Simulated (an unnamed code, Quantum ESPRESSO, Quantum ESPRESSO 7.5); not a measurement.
**Gate doping of 1T-ZrSeTe, 1 layer**

Aim: where the induced charge goes and how the bands change when 1T-ZrSeTe, 1 layer is doped by a gate.

Program: Quantum ESPRESSO 7.5. Level of theory: plane-wave DFT, PBE, GBRV ultrasoft pseudopotentials (geometry by the unnamed code with PAW datasets; geometry under PBE). Results are calculated unless marked as measured.

### Step 1. The structure

The cell holds 3 atoms: 1 Te, 1 Zr and 1 Se. Cell: a = 3.885 Å, b = 3.885 Å, c = 25.622 Å, α = 90.0°, β = 90.0°, γ = 120.0°. It derives from ZrSeTe. Vacuum lies along c.

This sheet is a model structure: its symmetry is held, and its stability is not tested here.

### Step 2. Relaxation with the unnamed code

A relaxation in the unnamed code fixes the structure of this slab for the runs on it.

File input.yaml:

```yaml
crystal:
  lattice:
    - [3.885, 0.0, 0.0]
    - [-1.9425, 3.3645086937, 0.0]
    - [0.0, 0.0, 25.621984967]
  atoms:
    - { symbol: Te, position: [0.6666666667, 0.3333333333, 0.4293188063] }
    - { symbol: Zr, position: [0.0, 0.0, 0.5055957578] }
    - { symbol: Se, position: [0.3333333333, 0.6666666667, 0.5706811937] }
kpoints:
  mp_grid: { grid: [12, 12, 1] }
hamiltonian:
  xc: pbe
scf:
  occupations: { method: fermi_dirac, width: 0.05 }
  convergence: { dr2_threshold: 1.0e-08 }
efield:
  axis: 3
  dipole_correction: true
  ramp_position: 0.97
  ramp_width: 0.04
relax:
  f_tol: 0.01
  cell: { fix: [c, alpha, beta] }
output:
  write_potential: true
  write_density: true
  volumetric_format: npy
```

On the command line:

```bash
$ dft run input.yaml --threads 4 --pin off --max-ram 8192MiB --backend cpu --events-out ev --progress --plain --runs-dir out
```

Numbers of over 12 decimals in the logs are rounded to 6 here.

The program printed:

```text
Warning: relax.cell: scf.convergence.dr2_threshold = 1e-8 eV is looser than the 3e-10 eV advised for a relaxation that steers and ends on the stress (1e-10 eV for each atom of the cell: 3). What an SCF threshold leaves in a stress goes as its square root, and in the free energy as the threshold itself, and one threshold admits the most on a small cell: [figures from the program's tests cut] Set scf.convergence.dr2_threshold to 3e-10 eV or tighter. The threshold is an SCF's pass mark: one that does not reach it within its budget of iterations ends unconverged, or closes short of it on a stop that the run arms, and scf.convergence.dr2_threshold's page says what that costs each kind of run
Engine: dft, aarch64-unknown-linux-gnu
Pseudopotentials: kind: paw
Pseudopotential: Te, paw, valence charge 16, recommended cutoff 420 eV (normal), Te.paw
Pseudopotential: Zr, paw, valence charge 12, recommended cutoff 420 eV (normal), Zr.paw
Pseudopotential: Se, paw, valence charge 16, recommended cutoff 420 eV (normal), Se.paw
Functional definition: PBE
  parameter kappa = 0.804
  parameter beta = 0.066725
  exchange = pbe_x(kappa = kappa, mu = beta*pi^2/3)
  correlation = pbe_c(beta = beta)
Crystal: 3 atoms, lattice volume = 334.908 Å³
Basis set: ecut = 420 eV, 6613 PW (Γ), exchange–correlation on 54×54×360 points (8 copies of the dense FFT grid, shifted against one another)
Bands: 27, of which v1, the nominal top of the filled ones, is band 22 counted from 1 (21 counted from 0)
Symmetry: 6 space group operations
Space group: P3m1 (ITA 156), of the structure as read, at distance tolerance 6.9e-5 Å
k-points: 19 of 144 (time reversal used)
Non-local potential: Te, projectors of the file, l = 0: 2, l = 1: 2, l = 2: 2, l = 3: 2
Non-local potential: Zr, projectors of the file, l = 0: 3, l = 1: 2, l = 2: 2, l = 3: 2
Non-local potential: Se, projectors of the file, l = 0: 2, l = 1: 2, l = 2: 3, l = 3: 1
PAW form: soft (Blöchl's): semilocal exchange-correlation on the pseudo side does not see the compensation charge
PAW one-centre angular grid: Te, 590 points (default); XC on 64 Gauss nodes
PAW one-centre angular grid: Zr, 590 points (default); XC on 64 Gauss nodes
PAW one-centre angular grid: Se, 590 points (default); XC on 64 Gauss nodes
Initial density: superposition of atomic densities (neutral atoms: chi_scale 0, normalization atom), corrected by the library's trained network
Initial wavefunctions: pseudopotential atomic-orbital guess
Functional: x = pbe(κ = 0.804, μ = 0.219515), c = pbe(β = 0.066725)
SCF iter   1: F=—  HF=-16636.098332 eV  |F-HF|=—  |Δ(HF+E_count)|=         —  Δρ=1.52e-3  dr2=8.60e-2  ethr=1.77e-3  p=-0.052 e·Å  D=-2.80e-2 V/Å  ΔV_dip=0.72 eV  dr2_dipole=1.97e-2  V_vac-E_F(+/−)=5.28/4.57 eV  ⟨swp⟩=7.9  Hψ=2464  notcnv=0
efield: sawtooth ramp at fractional position 0.9700 (set: `efield.ramp_position`, or a place that a band, a saddle search or an elastic batch's reference lends), width 0.0400; the density the first Hamiltonian is built on has a dipole p = -0.052 e·Å; the dipole correction subtracts the counter field D = -2.80e-2 V/Å, which shifts the + side's vacuum level by +0.72 eV against the − side's; the planar-averaged density in the ramp window peaks in size at 6.4e-6 e/Å³
preconditioner: auto → LDOS  [metal: Δε(μ)=0.034 eV  Ē_g=6.932 eV  σ=0.050 eV  W_gap=0.17  n_scr=44 (ndim 8)  ℏωp=8.1 eV  f_vac=0.714  D(μ)=1.07/eV (n_scr^D=6)  β→1.0]
SCF iter   2: F=—  HF=-16636.105668 eV  |F-HF|=—  |Δ(HF+E_count)|=   7.34e-3  Δρ=1.90e-3  dr2=1.20e-1  ethr=1.95e-4  p=0.002 e·Å  D=1.33e-3 V/Å  ΔV_dip=-0.03 eV  dr2_dipole=2.12e-2  V_vac-E_F(+/−)=5.18/5.21 eV  ⟨swp⟩=3.4  Hψ=1020  notcnv=0  defer=1
SCF iter   3: F=—  HF=-16636.091559 eV  |F-HF|=—  |Δ(HF+E_count)|=   1.41e-2  Δρ=5.55e-4  dr2=7.05e-3  ethr=1.95e-4  p=-0.019 e·Å  D=-1.02e-2 V/Å  ΔV_dip=0.26 eV  dr2_dipole=1.32e-3  V_vac-E_F(+/−)=5.20/4.94 eV  ⟨swp⟩=2.4  Hψ=664  notcnv=0  defer=1
SCF iter   4: F=—  HF=-16636.091029 eV  |F-HF|=—  |Δ(HF+E_count)|=   5.30e-4  Δρ=1.03e-4  dr2=8.29e-5  ethr=1.60e-5  p=-0.026 e·Å  D=-1.41e-2 V/Å  ΔV_dip=0.36 eV  dr2_dipole=6.69e-6  V_vac-E_F(+/−)=5.22/4.86 eV  ⟨swp⟩=2.0  Hψ=610  notcnv=0  defer=1
SCF iter   5: F=—  HF=-16636.091051 eV  |F-HF|=—  |Δ(HF+E_count)|=   2.24e-5  Δρ=3.09e-5  dr2=7.01e-6  ethr=1.88e-7  p=-0.025 e·Å  D=-1.36e-2 V/Å  ΔV_dip=0.35 eV  dr2_dipole=5.74e-7  V_vac-E_F(+/−)=5.21/4.86 eV  ⟨swp⟩=3.1  Hψ=979  notcnv=0  defer=1
SCF iter   6: F=—  HF=-16636.091077 eV  |F-HF|=—  |Δ(HF+E_count)|=   2.54e-5  Δρ=1.03e-5  dr2=5.81e-7  ethr=1.59e-8  p=-0.025 e·Å  D=-1.37e-2 V/Å  ΔV_dip=0.35 eV  dr2_dipole=1.08e-14  V_vac-E_F(+/−)=5.21/4.86 eV  ⟨swp⟩=2.2  Hψ=808  notcnv=0  defer=1
SCF iter   7: F=—  HF=-16636.091077 eV  |F-HF|=—  |Δ(HF+E_count)|=   5.67e-7  Δρ=2.81e-6  dr2=5.49e-8  ethr=1.32e-9  p=-0.025 e·Å  D=-1.37e-2 V/Å  ΔV_dip=0.35 eV  dr2_dipole=2.02e-9  V_vac-E_F(+/−)=5.21/4.86 eV  ⟨swp⟩=2.9  Hψ=864  notcnv=0  defer=1
SCF iter   8: F=-16636.091077 eV  HF=-16636.091077 eV  |F-HF|=1.06e-8  |Δ(HF+E_count)|=   6.42e-8  Δρ=7.46e-7  dr2=1.91e-9  ethr=2.27e-11  p=-0.025 e·Å  D=-1.37e-2 V/Å  ΔV_dip=0.35 eV  dr2_dipole=9.93e-11  V_vac-E_F(+/−)=5.21/4.86 eV  ⟨swp⟩=10.1  Hψ=3313  notcnv=0
SCF 1 converged in 8 iterations: F = -16636.091077 eV  dr2 = 1.91e-9
  greatest PAW one-centre occupation: 1.000 electrons in one spin orbital (limit 2), on the Se atom at site 2 (counted from 0), in its partial waves of l = 2
relax step   1: F+E_penalty+E_count = -16636.09107720 eV  Δ(F+E_penalty+E_count) = +0.000e0 eV  max|allowed force component| = 1.331e0 eV/Å  Δτ_max = 0.0000 Å  P = -1.123 GPa  Ω = 334.908 Å³  fix = [c, alpha, beta]  reactions: c -1.677 GPa  (8 SCF iters, accepted)
Crystal: 3 atoms, lattice volume = 332.904 Å³
Basis set: ecut = 420 eV, 6541 PW (Γ), exchange–correlation on 54×54×360 points (8 copies of the dense FFT grid, shifted against one another)
Initial density: handed on by an earlier stage of this run
Initial wavefunctions: those handed on with the density
iter 1 solved again at ethr=6.23e-4 eV; its pass at ethr=3.10e-3 eV (dr2=2.74e-1 eV) is discarded
SCF iter   1: F=—  HF=-16636.262549 eV  |F-HF|=—  |Δ(HF+E_count)|=         —  Δρ=4.75e-3  dr2=2.75e-1  ethr=6.23e-4  p=-0.025 e·Å  D=-1.37e-2 V/Å  ΔV_dip=0.35 eV  dr2_dipole=1.24e-2  V_vac-E_F(+/−)=5.18/4.83 eV  ⟨swp⟩=1.3  Hψ=2643  notcnv=0
[...]
SCF iter   6: F=—  HF=-16636.240123 eV  |F-HF|=—  |Δ(HF+E_count)|=   1.34e-5  Δρ=1.12e-5  dr2=4.33e-7  ethr=8.49e-9  p=-0.002 e·Å  D=-1.02e-3 V/Å  ΔV_dip=0.03 eV  dr2_dipole=1.35e-8  V_vac-E_F(+/−)=4.93/4.91 eV  ⟨swp⟩=2.5  Hψ=929  notcnv=0
SCF iter   7: F=—  HF=-16636.240124 eV  |F-HF|=—  |Δ(HF+E_count)|=   9.78e-7  Δρ=3.49e-6  dr2=2.94e-8  ethr=9.85e-10  p=-0.002 e·Å  D=-1.00e-3 V/Å  ΔV_dip=0.03 eV  dr2_dipole=1.90e-9  V_vac-E_F(+/−)=4.93/4.91 eV  ⟨swp⟩=2.1  Hψ=691  notcnv=0
SCF iter   8: F=-16636.240124 eV  HF=-16636.240124 eV  |F-HF|=9.68e-9  |Δ(HF+E_count)|=   2.17e-7  Δρ=7.78e-7  dr2=2.00e-9  ethr=2.27e-11  p=-0.002 e·Å  D=-1.01e-3 V/Å  ΔV_dip=0.03 eV  dr2_dipole=5.47e-12  V_vac-E_F(+/−)=4.93/4.91 eV  ⟨swp⟩=9.1  Hψ=3201  notcnv=0
SCF 3 converged in 8 iterations: F = -16636.240124 eV  dr2 = 2.00e-9
relax step   3: F+E_penalty+E_count = -16636.24012412 eV  Δ(F+E_penalty+E_count) = -2.403e-2 eV  max|allowed force component| = 4.593e-2 eV/Å  Δτ_max = 0.0521 Å  P = -0.042 GPa  Ω = 335.583 Å³  energy of the carried Pulay correction = -1.892e-5 eV  fix = [c, alpha, beta]  reactions: c -0.057 GPa  (8 SCF iters, accepted)
[...]
relax step   4: F+E_penalty+E_count = -16636.24029391 eV  Δ(F+E_penalty+E_count) = -1.698e-4 eV  max|allowed force component| = 1.546e-3 eV/Å  Δτ_max = 0.0045 Å  P = -0.002 GPa  Ω = 335.559 Å³  energy of the carried Pulay correction = -1.827e-5 eV  fix = [c, alpha, beta]  reactions: c -0.003 GPa  (6 SCF iters, accepted)
Initial wavefunctions: pseudopotential atomic-orbital guess (no wavefunctions were taken with the density)
iter 1 solved again at ethr=5.45e-7 eV; its pass at ethr=3.10e-3 eV (dr2=2.40e-4 eV) is discarded
SCF iter   1: F=—  HF=-16636.238748 eV  |F-HF|=—  |Δ(HF+E_count)|=         —  Δρ=5.71e-5  dr2=2.35e-7  ethr=5.45e-7  p=-0.001 e·Å  D=-6.07e-4 V/Å  ΔV_dip=0.02 eV  dr2_dipole=7.25e-10  V_vac-E_F(+/−)=4.92/4.90 eV  ⟨swp⟩=3.9  Hψ=3809  notcnv=0
efield: sawtooth ramp at fractional position 0.9700 (set: `efield.ramp_position`, or a place that a band, a saddle search or an elastic batch's reference lends), width 0.0400; the density the first Hamiltonian is built on has a dipole p = -0.001 e·Å; the dipole correction subtracts the counter field D = -6.07e-4 V/Å, which shifts the + side's vacuum level by +0.02 eV against the − side's; the planar-averaged density in the ramp window peaks in size at 5.3e-6 e/Å³
eigensolver tolerance schedule: the retry pair's looser diagonalisation over-reported the residual by 1020.82 of it (diagonalisation noise at 0.22 of the residual, at the tolerance the schedule requests for it); recorded, not acted on — ethr = c·dr2/N_el stays at c = 1.0e-1
preconditioner: auto → LDOS  [insulator: Δε(μ)=0.185 eV  Ē_g=7.246 eV  σ=0.050 eV  W_gap=0.63  n_scr=44 (ndim 8)  ℏωp=8.1 eV  f_vac=0.722  D(μ)=0.57/eV (n_scr^D=4)  ε∞_Penn≈2.3  β→1.0]
SCF iter   2: F=—  HF=-16636.240312 eV  |F-HF|=—  |Δ(HF+E_count)|=   1.56e-3  Δρ=1.99e-6  dr2=4.63e-8  ethr=5.33e-10  p=-0.001 e·Å  D=-5.95e-4 V/Å  ΔV_dip=0.02 eV  dr2_dipole=5.81e-9  V_vac-E_F(+/−)=4.92/4.90 eV  ⟨swp⟩=3.1  Hψ=1143  notcnv=0
SCF iter   3: F=—  HF=-16636.240312 eV  |F-HF|=—  |Δ(HF+E_count)|=   6.47e-7  Δρ=2.35e-6  dr2=1.81e-7  ethr=2.27e-11  p=-0.001 e·Å  D=-6.23e-4 V/Å  ΔV_dip=0.02 eV  dr2_dipole=2.95e-8  V_vac-E_F(+/−)=4.92/4.90 eV  ⟨swp⟩=13.3  Hψ=3857  notcnv=0  recentre
SCF iter   4: F=-16636.240312 eV  HF=-16636.240311 eV  |F-HF|=1.08e-6  |Δ(HF+E_count)|=   4.38e-7  Δρ=5.78e-7  dr2=2.77e-9  ethr=2.27e-11  p=-0.001 e·Å  D=-6.04e-4 V/Å  ΔV_dip=0.02 eV  dr2_dipole=3.77e-10  V_vac-E_F(+/−)=4.92/4.90 eV  ⟨swp⟩=7.2  Hψ=3290  notcnv=0
SCF 5 converged in 4 iterations: F = -16636.240312 eV  dr2 = 2.77e-9
relax step   5: F+E_penalty+E_count = -16636.24031217 eV  Δ(F+E_penalty+E_count) = -1.826e-5 eV  max|allowed force component| = 1.563e-3 eV/Å  Δτ_max = 0.0000 Å  P = -0.002 GPa  Ω = 335.559 Å³  fix = [c, alpha, beta]  reactions: c -0.002 GPa  stress off target by 1.15e-3 GPa on what of the cell is left free  SCF on the basis re-selected at this cell (its energy is not comparable with the rows above)  (4 SCF iters)
basis re-selected at this cell: Δ(F+E_penalty+E_count) = -1.826e-5 eV, ΔP = +0.000 GPa vs the last step (what re-selecting the basis moved, of the pressure what is left beyond the Pulay correction that the steps carried, after the strain that the cell walked since its last selection, with what the two solves' SCF thresholds leave and, on support functions, any second-order correction that the steps lacked; it is no m [...]
WARN: The input density's exchange-correlation potential varies sharply where the density is thin. Do not read a vacuum level from v_tot or v_xc, or from such a field of the output density. On a cell that repeats whose density bears no net charge and no dipole along the vacuum's axis use v_es (v_loc + v_h of the components); under efield.dipole_correction with no amplitude use v_es + v_field, which holds any external [...]
SCF converged after 4 iterations
Free energy (F): -16636.240312 eV
Harris-Foulkes:  -16636.240311 eV  (|F-HF|=1.08e-6)
Internal energy: -16636.235481 eV  (E = F + TS)
E sigma→0 (E₀):  -16636.237897 eV
Entropy (-TS):   -0.004831 eV (-1.610 meV/atom)
Fermi energy:    -1.282360 eV
Dipole field:    D = -0.000624 V/Å  (p = -0.001158 e·Å, saw-weighted, corrected)
Work function:   Φ+ = 4.9204 eV   Φ− = 4.9044 eV
Levels:          The Fermi level and band energies are counted from a zero that moves with the ramp; work functions are not
--- Per-component energies (eV) ---
  E_band       = -1238.700393
  E_kinetic    = 630.736864
  E_local      = -40467.886464  (includes V_loc(G=0)·N_el)
  E_nonlocal   = -827.385279
  E_hartree    = 20029.889236
  E_xc         = -390.289007
  E_vxc        = -393.299841  (∫ρ·V_xc dr)
  E_paw        = -9527.154157  (= ΣΔE_a)
  E_vpaw       = -240.648942  (= ΣTr[D̂ρ^β])
  E_aug_tail   = -0.000750  (compensation charges beyond the density's cutoff)
  E_efield     = 0.000000  (sawtooth field / dipole correction)
  E_vefield    = 0.008015  (∫n·V_field dr)
  E_ewald      = 13915.854076
  E_smearing   = -0.004831  (= −TS)
  E_closure    = 0.000000  (closes the sum)
  Σ components = -16636.240312   (vs F -16636.240312, Δ=0.00e0)
--- Forces (eV/Å), atoms counted from 1 ---
  atom   1  Te    -0.00000000     0.00000000     0.00156558
  atom   2  Zr     0.00000000    -0.00000000    -0.00018092
  atom   3  Se     0.00000000    -0.00000000    -0.00137665
  max |Σ_I F_I| component: 8.00e-6 eV/Å
--- Stress (GPa, compression-positive) ---
       -0.001153       0.000000       0.000000
        0.000000      -0.001153       0.000000
        0.000000       0.000000      -0.002390
  P = ⅓ Tr σ = -0.0016 GPa (-0.016 kbar)
--- Band table (eV; the first three rows and the last of 19) ---
  k-point 0: bands = [... 18 lower, -4.0810, -2.8850, -1.0696, -1.0696, -0.6350, -0.6350, -0.1292, 2.4741, ... 1 higher]
  k-point 1: bands = [... 18 lower, -4.0590, -2.7185, -1.7685, -1.4310, -0.5310, -0.2606, 0.0919, 2.1309, ... 1 higher]
  k-point 2: bands = [... 18 lower, -4.0118, -2.9197, -2.4157, -1.8544, -0.6618, 0.1811, 0.3698, 1.7065, ... 1 higher]
  k-point 18: bands = [... 18 lower, -4.8353, -3.7878, -3.7304, -3.4805, 0.1098, 0.3899, 0.5617, 2.0755, ... 1 higher]
--- Relaxed structure (4 steps of the walk, 4 accepted, 1 SCFs on fresh bases) ---
  F+E_penalty+E_count = -16636.24031217 eV   max|allowed force component| = 1.563e-3 eV/Å   (the final SCF, on the basis selected at the relaxed cell)
  cell:  # Å, volume = 335.5593 Å³
    - [3.888776, 0.0, 0]
    - [-1.944388, 3.367779, 0]
    - [0, 0, 25.621984967]
  atoms:
    - { symbol: Te, position: [0.666667, 0.333333, 0.433514] }
    - { symbol: Zr, position: [7.59798903626655e-19, 0, 0.507152] }
    - { symbol: Se, position: [0.333333, 0.666667, 0.564929] }
```

The job ended after 16 s (4 threads of Arm Neoverse V2, shared host; peak memory 0.71 GiB; 62 s of CPU time).

Step by step:

```tsv
step	energy less that of the first step (eV)	largest force component (eV/Å)	pressure (GPa)	volume (Å³)
1	0.0000	1.3307	-1.12	334.91
2	-0.1250	0.5875	0.52	332.90
3	-0.1490	0.0459	-0.04	335.58
4	-0.1492	0.0015	0.00	335.56
5*	-0.1492	0.0016	0.00	335.56
```

Relaxation steps marked * repeat the geometry before them on a plane-wave basis chosen anew for their cell, so energy and pressure can jump there.

Forces are held to the 6 operations that the run works with; a distortion that breaks them can't arise in this run.

```tsv
cell as run	before	after	change
a (Å)	3.885	3.889	+0.1 %
b (Å)	3.885	3.889	+0.1 %
```

The atoms that moved most (Å, along periodic axes as changes of fractional coordinates times the final cell, across vacuum about the mean position):

```tsv
atom	dx	dy	dz	length
Se3	0.000	0.000	-0.147	0.147
Te1	0.000	0.000	0.107	0.107
Zr2	0.000	0.000	0.040	0.040
```

The relaxed structure:

```cif
data_structure
_symmetry_space_group_name_H-M 'P 1'
_symmetry_Int_Tables_number 1
_cell_length_a 3.8888
_cell_length_b 3.8888
_cell_length_c 25.6220
_cell_angle_alpha 90.000
_cell_angle_beta 90.000
_cell_angle_gamma 120.000
_cell_volume 335.56
loop_
_atom_site_label
_atom_site_type_symbol
_atom_site_fract_x
_atom_site_fract_y
_atom_site_fract_z
_atom_site_occupancy
Te1 Te 0.66667 0.33333 0.43351 1
Zr2 Zr 0.00000 0.00000 0.50715 1
Se3 Se 0.33333 0.66667 0.56493 1
```

This step gave:

- free energy: -16636.2403 eV
- energy at zero smearing: -16636.2379 eV
- smearing term TS: 0.004831 eV
- Fermi energy: -1.282 eV
- symmetry operations: 6
- work function of the upper face: 4.920 eV
- work function of the lower face: 4.904 eV
- dipole along the normal: -0.001158 e·Å

[end of part 1 of 7]

[Logs are printed without paths, hosts, clocks, repeated set-up lines and the standing remarks that a program may print on its own settings, such as how far it seeks lower states.]

[Hosts, paths, dates, database ids (printed as entryN), source tags and the programs' standing remarks are cut or masked in the printed files.]

[Maps of the electrostatic potential energy from the unnamed code leave out the sawtooth potential of an applied field or a dipole correction, so their vacuum need not be flat; planar profiles and work functions include it.]
